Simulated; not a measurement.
# Pt/BeO/Pt: current against voltage, part 2 of 2

Wanted: I(V) for Pt/BeO/Pt. Both electrodes are Pt fcc(111); the barrier is BeO wurtzite(0001) (whole bilayers). In the first transport cell, after relaxation, the nearest pair of electrode and barrier is Pt–O at 2.20 Å, along the normal, at the lower face and Pt–Be at 2.41 Å, along the normal, at the upper one. All share a net of side 2.71 Å, which strains the lower electrode by -3.5 % and the barrier by +0.0 %, against typed lattice constants near PBE's. The first steps treat the bulk electrodes alone.

PBE DFT, plane waves, PAW files (the session's first sound run).

So far. Step 3 (Relaxation): The largest force component on a free atom ends at 0.032 eV/Å. The work functions of the outer faces are 5.82 and 5.76 eV. Step 4 (Current against voltage): All 5 points reached self-consistency. On every other mesh point the currents change by up to 21 %. The leads' potential repeats within 31 meV.

## (5) The open system: T(E)

This step: PBE DFT, plane waves, PAW files; ballistic transmission by layer matching between semi-infinite leads.

System of this step: Pt/BeO/Pt. The cell holds 24 atoms: 16 Pt, 4 O and 4 Be. Cell: a = 2.710 Å, b = 2.710 Å, c = 59.263 Å, α = 90.0°, β = 90.0°, γ = 120.0°. Regions: left electrode, 8 atoms (8 Pt); barrier, 8 atoms (4 O and 4 Be); right electrode, 8 atoms (8 Pt). Vacuum lies along c.

The relaxed core is set between ideal electrode layers (this cell holds 8 atomic planes between the electrodes; where that differs from the relaxed slab, whole periods were copied in or cut out without a new relaxation), which the solver continues as semi-infinite leads. A wide energy window on a coarse mesh (18×18) shows where the Fermi level lies against the barrier's bands; the projected density of states shows how far the metals' states reach in.

input.yaml reads:

```yaml
crystal:
  lattice:
    - [2.71, 0.0, 0.0]
    - [-1.355, 2.3469288443, 0.0]
    - [0.0, 0.0, 59.2630667215]
  atoms:
    - { symbol: Pt, position: [0.66666667, 0.33333333, 0.1181174108] }
    - { symbol: Pt, position: [0.0, 0.0, 0.1585027631] }
    - { symbol: Pt, position: [0.33333333, 0.66666667, 0.1988881154] }
    - { symbol: Pt, position: [0.66666667, 0.33333333, 0.2392734676] }
    - { symbol: Pt, position: [0.0, 0.0, 0.2796588199] }
    - { symbol: Pt, position: [0.33333333, 0.66666667, 0.3200441722] }
    - { symbol: Pt, position: [0.66666667, 0.33333333, 0.3604295245] }
    - { symbol: Pt, position: [0.0, 0.0, 0.400547477] }
    - { symbol: O, position: [0.0, 0.0, 0.4377229974] }
    - { symbol: Be, position: [0.33333333, 0.66666667, 0.4456389375] }
    - { symbol: O, position: [0.33333333, 0.66666667, 0.4743021882] }
    - { symbol: Be, position: [0.0, 0.0, 0.4830390149] }
    - { symbol: O, position: [0.0, 0.0, 0.5114765607] }
    - { symbol: Be, position: [0.33333333, 0.66666667, 0.5202202146] }
    - { symbol: O, position: [0.33333333, 0.66666667, 0.5487551531] }
    - { symbol: Be, position: [0.0, 0.0, 0.5574800792] }
    - { symbol: Pt, position: [0.0, 0.0, 0.5980813045] }
    - { symbol: Pt, position: [0.33333333, 0.66666667, 0.6395704755] }
    - { symbol: Pt, position: [0.66666667, 0.33333333, 0.6799558278] }
    - { symbol: Pt, position: [0.0, 0.0, 0.7203411801] }
    - { symbol: Pt, position: [0.33333333, 0.66666667, 0.7607265324] }
    - { symbol: Pt, position: [0.66666667, 0.33333333, 0.8011118846] }
    - { symbol: Pt, position: [0.0, 0.0, 0.8414972369] }
    - { symbol: Pt, position: [0.33333333, 0.66666667, 0.8818825892] }
kpoints:
  mp_grid: { grid: [12, 12, 1] }
scf:
  occupations: { method: fermi_dirac, width: 0.1 }
  max_iter: 150
hamiltonian:
  xc: pbe
output:
  transmission:
    kmesh: [18, 18]
    e_range: [-4, 2]
    de: 0.1
    leads: [[3, 4], [20, 21]]
  dos: { projected: true, e_range: [-6, 5], de: 0.05 }
  write_potential: true
  write_density: true
  volumetric_format: npy
```

Run with:

```console
> dft run input.yaml --threads 4 --pin off --max-ram 16384MiB --backend cpu --events-out ev --progress --plain --runs-dir out
```

Run time: 2.3 min. Hardware: 4 threads of Arm Neoverse V1, shared host; peak memory 2.5 GiB.

This step gave:

- free energy: -203018.3830 eV
- Fermi energy: 14.96 eV
- level to which the leads are filled: 0 eV from the Fermi level
- transmission at the Fermi level (a spin, zone mean): 1.13e-4
- channels of the lower lead: 1.278
- channels of the upper lead: 1.315
- potential step in the lower lead: 6.6 meV
- potential step in the upper lead: 9.4 meV

One spin. Table of transmission, zone mean by energy, zero at the Fermi level:

| energy (eV) | transmission, zone mean |
| --- | --- |
| -4.00 | 0.213 |
| -3.80 | 0.132 |
| -3.70 | 0.127 |
| -3.50 | 0.0981 |
| -3.40 | 0.0516 |
| -3.30 | 0.0756 |
| -3.20 | 0.0574 |
| -3.00 | 0.0314 |
| -2.90 | 0.0226 |
| -2.70 | 0.0136 |
| -2.50 | 0.00462 |
| -2.40 | 0.00545 |
| -2.20 | 0.00136 |
| -2.10 | 0.00115 |
| -1.90 | 5.5e-4 |
| -1.70 | 3.1e-4 |
| -1.60 | 2.0e-4 |
| -1.40 | 5.3e-4 |
| -1.20 | 2.6e-4 |
| -1.10 | 2.0e-4 |
| -0.90 | 1.4e-4 |
| -0.80 | 1.2e-4 |
| -0.60 | 1.4e-4 |
| -0.40 | 1.1e-4 |
| -0.30 | 1.2e-4 |
| -0.10 | 1.2e-4 |
| 0.00 | 1.1e-4 |
| 0.10 | 1.0e-4 |
| 0.20 | 1.1e-4 |
| 0.40 | 1.1e-4 |
| 0.50 | 1.1e-4 |
| 0.70 | 6.2e-5 |
| 0.90 | 5.8e-5 |
| 1.00 | 5.8e-5 |
| 1.20 | 5.8e-5 |
| 1.40 | 5.2e-5 |
| 1.50 | 4.6e-5 |
| 1.70 | 3.6e-5 |
| 1.80 | 3.2e-5 |
| 2.00 | 3.4e-5 |

One spin. Open channels, zone mean against energy, zero at the Fermi level:

| energy (eV) | lower lead | upper lead |
| --- | --- | --- |
| -4.00 | 1.41 | 1.41 |
| -3.80 | 1.54 | 1.52 |
| -3.70 | 1.62 | 1.62 |
| -3.50 | 1.52 | 1.52 |
| -3.40 | 1.39 | 1.39 |
| -3.20 | 1.42 | 1.42 |
| -3.00 | 1.42 | 1.38 |
| -2.90 | 1.51 | 1.51 |
| -2.70 | 1.59 | 1.60 |
| -2.50 | 1.62 | 1.60 |
| -2.40 | 1.70 | 1.70 |
| -2.20 | 1.64 | 1.64 |
| -2.10 | 1.77 | 1.79 |
| -1.90 | 1.73 | 1.70 |
| -1.70 | 1.75 | 1.75 |
| -1.60 | 1.60 | 1.60 |
| -1.40 | 1.56 | 1.56 |
| -1.20 | 1.67 | 1.67 |
| -1.10 | 1.67 | 1.67 |
| -0.90 | 1.72 | 1.72 |
| -0.80 | 1.59 | 1.59 |
| -0.60 | 1.63 | 1.63 |
| -0.40 | 1.74 | 1.74 |
| -0.30 | 1.81 | 1.80 |
| -0.10 | 1.43 | 1.40 |
| 0.00 | 1.28 | 1.31 |
| 0.10 | 0.981 | 0.981 |
| 0.20 | 1.04 | 1.04 |
| 0.40 | 0.759 | 0.759 |
| 0.50 | 0.593 | 0.593 |
| 0.70 | 0.565 | 0.565 |
| 0.90 | 0.602 | 0.602 |
| 1.00 | 0.620 | 0.620 |
| 1.20 | 0.694 | 0.694 |
| 1.40 | 0.713 | 0.713 |
| 1.50 | 0.694 | 0.694 |
| 1.70 | 0.713 | 0.713 |
| 1.80 | 0.694 | 0.694 |
| 2.00 | 0.704 | 0.704 |

Transmission over k1 and k2. At 0.0000 eV from the Fermi level.

Ten even steps from '_' (0.00 × 1e-3) to '@' (1.49 × 1e-3):
```
__..______________..________________
______..________..__________________
____..______________..______________
____________________________________
____________________________________
______________....__________________
____________..==**==..______________
____..______..**@@@@**..______..____
....__________==@@__@@==__________..
______..______..**@@@@**..______..__
________________..==**==..__________
____________________....____________
____________________________________
____________________________________
________________..______________..__
____________________..________..____
__________________..______________..
..________________..________________
```
Columns: k1 (b1) from -0.5 to 0.444; rows upwards: k2 (b2) from -0.5 to 0.444.

Open channels of the lower lead over k1 and k2. At 0.0000 eV from the Fermi level.

Values, 12 rows by 16 columns, each cell a mean:
```
1.70 2.07 2.00 1.19 1.74 1.44 1.00 1.89 2.30 1.78 1.00 1.15 1.15 1.00 1.26 1.04
1.04 1.56 2.22 1.56 1.00 1.00 1.00 1.30 2.30 1.78 1.00 1.15 1.15 0.56 1.11 1.04
1.96 1.52 1.00 1.00 1.00 1.00 1.00 1.00 1.00 1.00 1.00 1.59 1.78 1.11 1.26 1.04
1.37 1.52 1.00 1.00 1.00 1.00 1.00 1.00 1.00 1.00 1.00 1.30 1.48 1.11 1.26 1.04
1.33 1.33 1.22 1.00 1.00 1.00 1.00 1.00 1.00 1.00 1.00 1.00 1.00 1.22 1.33 1.33
2.00 2.15 2.33 1.37 1.00 1.00 1.00 1.00 0.41 1.00 1.00 1.00 1.00 1.67 2.52 2.07
1.67 1.67 1.67 1.37 1.00 1.00 1.00 1.00 1.00 1.00 1.00 1.00 1.00 1.00 1.52 1.67
1.00 1.00 1.00 1.00 1.00 1.00 1.00 1.00 1.00 1.00 1.00 1.00 1.00 1.00 1.00 1.00
1.89 1.15 1.44 1.30 2.22 1.56 1.00 1.00 1.00 1.00 1.00 1.00 1.00 1.00 1.00 2.19
1.30 1.00 0.78 0.63 1.19 1.11 1.00 1.59 1.59 1.00 1.00 1.00 1.00 1.44 1.67 1.07
1.30 1.15 1.44 1.00 1.37 1.22 1.00 1.89 2.59 1.78 1.00 1.30 1.30 1.44 2.44 2.07
1.96 1.52 1.00 1.30 1.67 1.22 1.00 1.89 2.00 1.78 1.00 1.59 1.96 1.22 1.26 1.93
```
Columns: k1 (b1) from -0.5 to 0.444; rows upwards: k2 (b2) from -0.5 to 0.444.

Projected DOS an atom over height of the atomic layer and energy from the Fermi level. Layers: Pt Pt Pt Pt Pt Pt Pt Pt O Be O Be O Be O Be Pt Pt Pt Pt Pt Pt Pt Pt; projections on atoms miss part of the total, and the computed bands can run out at the top of the range; a column is the mean of 2 neighbouring layers, the last of those left over.

Ten even steps from '0' (0.00 states/eV) to '9' (1.92 states/eV), each cell a mean:
```
000000000000
000000000000
011100000000
000100000010
110100000101
111100001111
111100001111
111100001111
111100002111
555600004555
988700008889
766600006667
866600009668
777700008777
766600007667
766711007667
888822118888
788725428887
888833438888
566632336665
555522235555
766611226667
```
Columns: height of the atomic layer (Å) from 8.2 to 51.1 (not evenly spaced); rows upwards: energy from the Fermi level (eV) from -6 to 5.

At the Fermi level the transmission is 1.1e-4, as a zone mean for one spin on this coarse mesh. At the Fermi level the layers of this cell's barrier hold from 1.6e-4 to 0.10 states an eV and atom. In the worse lead the potential repeats within 9.4 meV, which the program lets pass.

## (6) A repeat with changed settings: output.current_voltage.de = 0.01

This step: PBE DFT, plane waves, PAW files; current against voltage, self-consistent between two reservoirs; changed: output.current_voltage.de = 0.01.

System of this step: Pt/BeO/Pt. The cell holds 28 atoms: 20 Pt, 4 O and 4 Be. Cell: a = 2.710 Å, b = 2.710 Å, c = 68.837 Å, α = 90.0°, β = 90.0°, γ = 120.0°. Regions: left electrode, 10 atoms (10 Pt); barrier, 8 atoms (4 O and 4 Be); right electrode, 10 atoms (10 Pt). Vacuum lies along c.

It is meant to test what the energy window and step decide. Where the input is shown as a difference, that is against the step before, not the twin.

input.yaml reads:

```yaml
crystal:
  lattice:
    - [2.71, 0.0, 0.0]
    - [-1.355, 2.3469288443, 0.0]
    - [0.0, 0.0, 68.8365060255]
  atoms:
    - { symbol: Pt, position: [0.0, 0.0, 0.1016902281] }
    - { symbol: Pt, position: [0.33333333, 0.66666667, 0.1364589862] }
    - { symbol: Pt, position: [0.66666667, 0.33333333, 0.1712277443] }
    - { symbol: Pt, position: [0.0, 0.0, 0.2059965024] }
    - { symbol: Pt, position: [0.33333333, 0.66666667, 0.2407652605] }
    - { symbol: Pt, position: [0.66666667, 0.33333333, 0.2755340186] }
    - { symbol: Pt, position: [0.0, 0.0, 0.3103027767] }
    - { symbol: Pt, position: [0.33333333, 0.66666667, 0.3450715348] }
[... 16 atom lines left out ...]
    - { symbol: Pt, position: [0.0, 0.0, 0.7940034976] }
    - { symbol: Pt, position: [0.33333333, 0.66666667, 0.8287722557] }
    - { symbol: Pt, position: [0.66666667, 0.33333333, 0.8635410138] }
    - { symbol: Pt, position: [0.0, 0.0, 0.8983097719] }
kpoints:
  mp_grid: { grid: [12, 12, 1] }
scf:
  occupations: { method: fermi_dirac, width: 0.1 }
  max_iter: 150
hamiltonian:
  xc: pbe
output:
  current_voltage:
    bias: [0.8, 1.5, 2.0, 2.5]
    kmesh: [24, 24]
    leads: [[4, 5], [23, 24]]
    electrode_ends: [9, 18]
    de: 0.01
  write_potential: true
  write_density: true
  volumetric_format: npy
```

Run time: 37 min. Hardware: 4 threads; peak memory 3.6 GiB.

This step gave:

```yaml
free_energy: -253110.3976 eV
fermi_energy: 16.09 eV
```

Checks by voltage:

| bias (V) | current density (ampere/m²) | current on every other mesh point (ampere) | drop across the junction (V) | electrons moved | electrons in bound states | misfit, lower lead (eV) | misfit, upper lead (eV) | iterations |
| --- | --- | --- | --- | --- | --- | --- | --- | --- |
| 0 | 0 | 0 | 0 | 0 | 0 | 0.02929 | 0.03055 | 9 |
| 0.8 | 1.05e11 | 6.35e-9 | 0.7993 | 0.003531 | 8.55e-5 | 0.02995 | 0.03052 | 15 |
| 1.5 | 1.54e11 | 1.05e-8 | 1.498 | 0.006589 | 1.86e-4 | 0.0305 | 0.03029 | 8 |
| 2 | 1.97e11 | 9.91e-9 | 1.998 | 0.008747 | 3.23e-4 | 0.03088 | 0.03007 | 9 |
| 2.5 | 3.06e11 | 1.60e-8 | 2.498 | 0.01086 | 5.18e-4 | 0.03122 | 0.02986 | 9 |

Cell area 6.360 Å^2. Table of current through one cell by bias:

| bias (V) | current through one cell (nA) |
| --- | --- |
| 0.00 | 0 |
| 0.80 | 6.65 |
| 1.50 | 9.82 |
| 2.00 | 12.5 |
| 2.50 | 19.5 |

Bias 0 V. Table of transmission and channels, zone mean by energy, zero at the mean Fermi level:

| energy (eV) | transmission | channels, left | channels, right |
| --- | --- | --- | --- |
| -0.260 | 1.3e-4 | 1.69 | 1.69 |
| -0.240 | 1.2e-4 | 1.64 | 1.66 |
| -0.230 | 1.2e-4 | 1.61 | 1.61 |
| -0.220 | 1.2e-4 | 1.62 | 1.62 |
| -0.210 | 1.2e-4 | 1.56 | 1.56 |
| -0.190 | 1.2e-4 | 1.52 | 1.52 |
| -0.170 | 1.2e-4 | 1.53 | 1.53 |
| -0.150 | 1.2e-4 | 1.56 | 1.56 |
| -0.140 | 1.2e-4 | 1.56 | 1.56 |
| -0.130 | 1.1e-4 | 1.52 | 1.52 |
| -0.120 | 9.6e-5 | 1.51 | 1.51 |
| -0.100 | 1.1e-4 | 1.49 | 1.49 |
| -0.080 | 1.1e-4 | 1.43 | 1.43 |
| -0.060 | 1.1e-4 | 1.34 | 1.34 |
| -0.040 | 1.1e-4 | 1.40 | 1.40 |
| -0.030 | 1.1e-4 | 1.28 | 1.28 |
| -0.010 | 1.1e-4 | 1.19 | 1.19 |
| 0.000 | 1.1e-4 | 1.16 | 1.16 |
| 0.010 | 1.1e-4 | 1.18 | 1.18 |
| 0.030 | 1.1e-4 | 1.15 | 1.15 |
| 0.040 | 1.1e-4 | 1.12 | 1.10 |
| 0.060 | 1.1e-4 | 1.12 | 1.12 |
| 0.070 | 1.2e-4 | 1.11 | 1.11 |
| 0.080 | 1.1e-4 | 1.09 | 1.09 |
| 0.100 | 1.1e-4 | 1.07 | 1.07 |
| 0.120 | 1.1e-4 | 1.07 | 1.07 |
| 0.130 | 1.1e-4 | 1.07 | 1.07 |
| 0.150 | 1.1e-4 | 1.03 | 1.03 |
| 0.170 | 1.2e-4 | 1.01 | 1.01 |
| 0.190 | 1.2e-4 | 0.979 | 0.979 |
| 0.200 | 1.2e-4 | 0.979 | 0.979 |
| 0.210 | 1.2e-4 | 0.979 | 0.979 |
| 0.220 | 1.1e-4 | 0.917 | 0.917 |
| 0.240 | 1.1e-4 | 0.865 | 0.865 |
| 0.260 | 1.1e-4 | 0.865 | 0.865 |

Bias 2.5 V. The transmission and channels, zone mean by energy, zero at the mean Fermi level:

| energy (eV) | transmission | channels, left | channels, right |
| --- | --- | --- | --- |
| -1.510 | 9.7e-4 | 1.72 | 1.71 |
| -1.400 | 6.7e-4 | 1.61 | 1.56 |
| -1.300 | 4.5e-4 | 1.63 | 1.39 |
| -1.210 | 3.3e-4 | 1.57 | 1.10 |
| -1.110 | 3.1e-4 | 1.68 | 1.08 |
| -1.000 | 2.8e-4 | 1.72 | 0.865 |
| -0.900 | 3.3e-4 | 1.73 | 0.833 |
| -0.810 | 7.5e-5 | 1.79 | 0.693 |
| -0.770 | 6.6e-5 | 1.83 | 0.615 |
| -0.710 | 5.4e-5 | 1.77 | 0.604 |
| -0.600 | 4.2e-5 | 1.68 | 0.599 |
| -0.500 | 4.4e-5 | 1.70 | 0.630 |
| -0.410 | 4.5e-5 | 1.66 | 0.651 |
| -0.310 | 4.0e-5 | 1.68 | 0.630 |
| -0.200 | 4.8e-5 | 1.72 | 0.630 |
| -0.100 | 6.4e-5 | 1.65 | 0.630 |
| -0.010 | 6.3e-5 | 1.62 | 0.641 |
| 0.100 | 7.1e-5 | 1.62 | 0.672 |
| 0.200 | 7.6e-5 | 1.58 | 0.714 |
| 0.310 | 8.4e-5 | 1.66 | 0.714 |
| 0.410 | 9.3e-5 | 1.63 | 0.724 |
| 0.500 | 6.0e-5 | 1.59 | 0.703 |
| 0.600 | 6.7e-5 | 1.56 | 0.729 |
| 0.710 | 7.5e-5 | 1.72 | 0.719 |
| 0.790 | 6.3e-5 | 1.81 | 0.708 |
| 0.900 | 6.5e-5 | 1.75 | 0.75 |
| 1.000 | 6.9e-5 | 1.68 | 0.75 |
| 1.090 | 6.7e-5 | 1.59 | 0.802 |
| 1.170 | 6.8e-5 | 1.45 | 0.823 |
| 1.210 | 6.8e-5 | 1.40 | 0.812 |
| 1.300 | 9.9e-5 | 1.10 | 0.771 |
| 1.340 | 1.1e-4 | 1.09 | 0.771 |
| 1.400 | 1.0e-4 | 1.03 | 0.771 |
| 1.490 | 8.4e-5 | 0.865 | 0.75 |

Table of Hartree potential energy less that at 0 V, planar mean by z:

| z (Å) | 0.8 V (eV) | 1.5 V (eV) | 2 V (eV) | 2.5 V (eV) |
| --- | --- | --- | --- | --- |
| 0.0 | -0.00396 | -0.00451 | -0.00711 | -0.00657 |
| 2.5 | 0.181 | 0.341 | 0.455 | 0.570 |
| 5.0 | 0.359 | 0.674 | 0.899 | 1.12 |
| 7.5 | 0.398 | 0.747 | 0.996 | 1.25 |
| 10.0 | 0.399 | 0.748 | 0.998 | 1.25 |
| 12.5 | 0.399 | 0.748 | 0.998 | 1.25 |
| 15.0 | 0.399 | 0.748 | 0.997 | 1.25 |
| 17.5 | 0.398 | 0.745 | 0.994 | 1.24 |
| 20.0 | 0.398 | 0.747 | 0.997 | 1.25 |
| 22.5 | 0.399 | 0.748 | 0.998 | 1.25 |
| 25.0 | 0.399 | 0.747 | 0.997 | 1.25 |
| 27.5 | 0.403 | 0.756 | 1.01 | 1.26 |
| 30.0 | 0.360 | 0.675 | 0.899 | 1.12 |
| 32.5 | 0.179 | 0.333 | 0.442 | 0.546 |
| 35.0 | -0.0475 | -0.0928 | -0.127 | -0.165 |
| 37.5 | -0.267 | -0.502 | -0.672 | -0.843 |
| 40.0 | -0.398 | -0.746 | -0.994 | -1.24 |
| 42.5 | -0.401 | -0.752 | -1.00 | -1.25 |
| 45.0 | -0.401 | -0.752 | -1.00 | -1.25 |
| 47.5 | -0.401 | -0.752 | -1.00 | -1.25 |
| 50.0 | -0.401 | -0.751 | -1.00 | -1.25 |
| 52.5 | -0.401 | -0.751 | -1.00 | -1.25 |
| 55.0 | -0.401 | -0.751 | -1.00 | -1.25 |
| 57.5 | -0.401 | -0.753 | -1.00 | -1.25 |
| 60.0 | -0.401 | -0.752 | -1.00 | -1.25 |
| 62.5 | -0.401 | -0.753 | -1.00 | -1.25 |
| 65.0 | -0.286 | -0.532 | -0.712 | -0.887 |
| 67.5 | -0.103 | -0.189 | -0.254 | -0.315 |

The zero-bias conductance is 1.4e11 S/m² against 1.4e11 S/m² in the twin: no change within 1 %, at 1.3 times the CPU time.

## (7) Summary of results

```yaml
conductance_at_zero_bias: 1.4e11 S/m²
current_density_at_plus_0p8_v: 1.0e11 A/m²
current_density_at_plus_1p5_v: 1.5e11 A/m²
current_density_at_plus_2_v: 2.0e11 A/m²
current_density_at_plus_2p5_v: 3.1e11 A/m²
```

**Reading.** At 2.5 V the junction carries 3.1e11 A/m². Against the linear law (zero-bias conductance times bias) the currents are 0.96 (+0.8 V), 0.76 (+1.5 V), 0.72 (+2 V) and 0.90 (+2.5 V) times as large. At the Fermi level the layers of the barrier in the wide-window run (8 planes) hold from 1.6e-4 to 0.10 states an eV and atom. On every other mesh point the current differs by up to 21 %, and the leads' misfit reaches 31 meV; ratios near 1 within such errors aren't resolved. Between 100 and 100 % of the bias drops across the junction. No spin-orbit coupling, phonons, disorder or image charges enter; the interfaces are ordered, one cell wide and lattice-matched by strain. Semilocal gaps are too small, which can bring a band edge of the barrier nearer to the Fermi level than it is.

[Logs are printed without paths, hosts, clocks, repeated set-up lines and the standing remarks that a program may print on its own settings, such as how far it seeks lower states.]

[Hosts, paths, dates, database ids (printed as entryN), source tags and the programs' standing remarks are cut or masked in the printed files.]
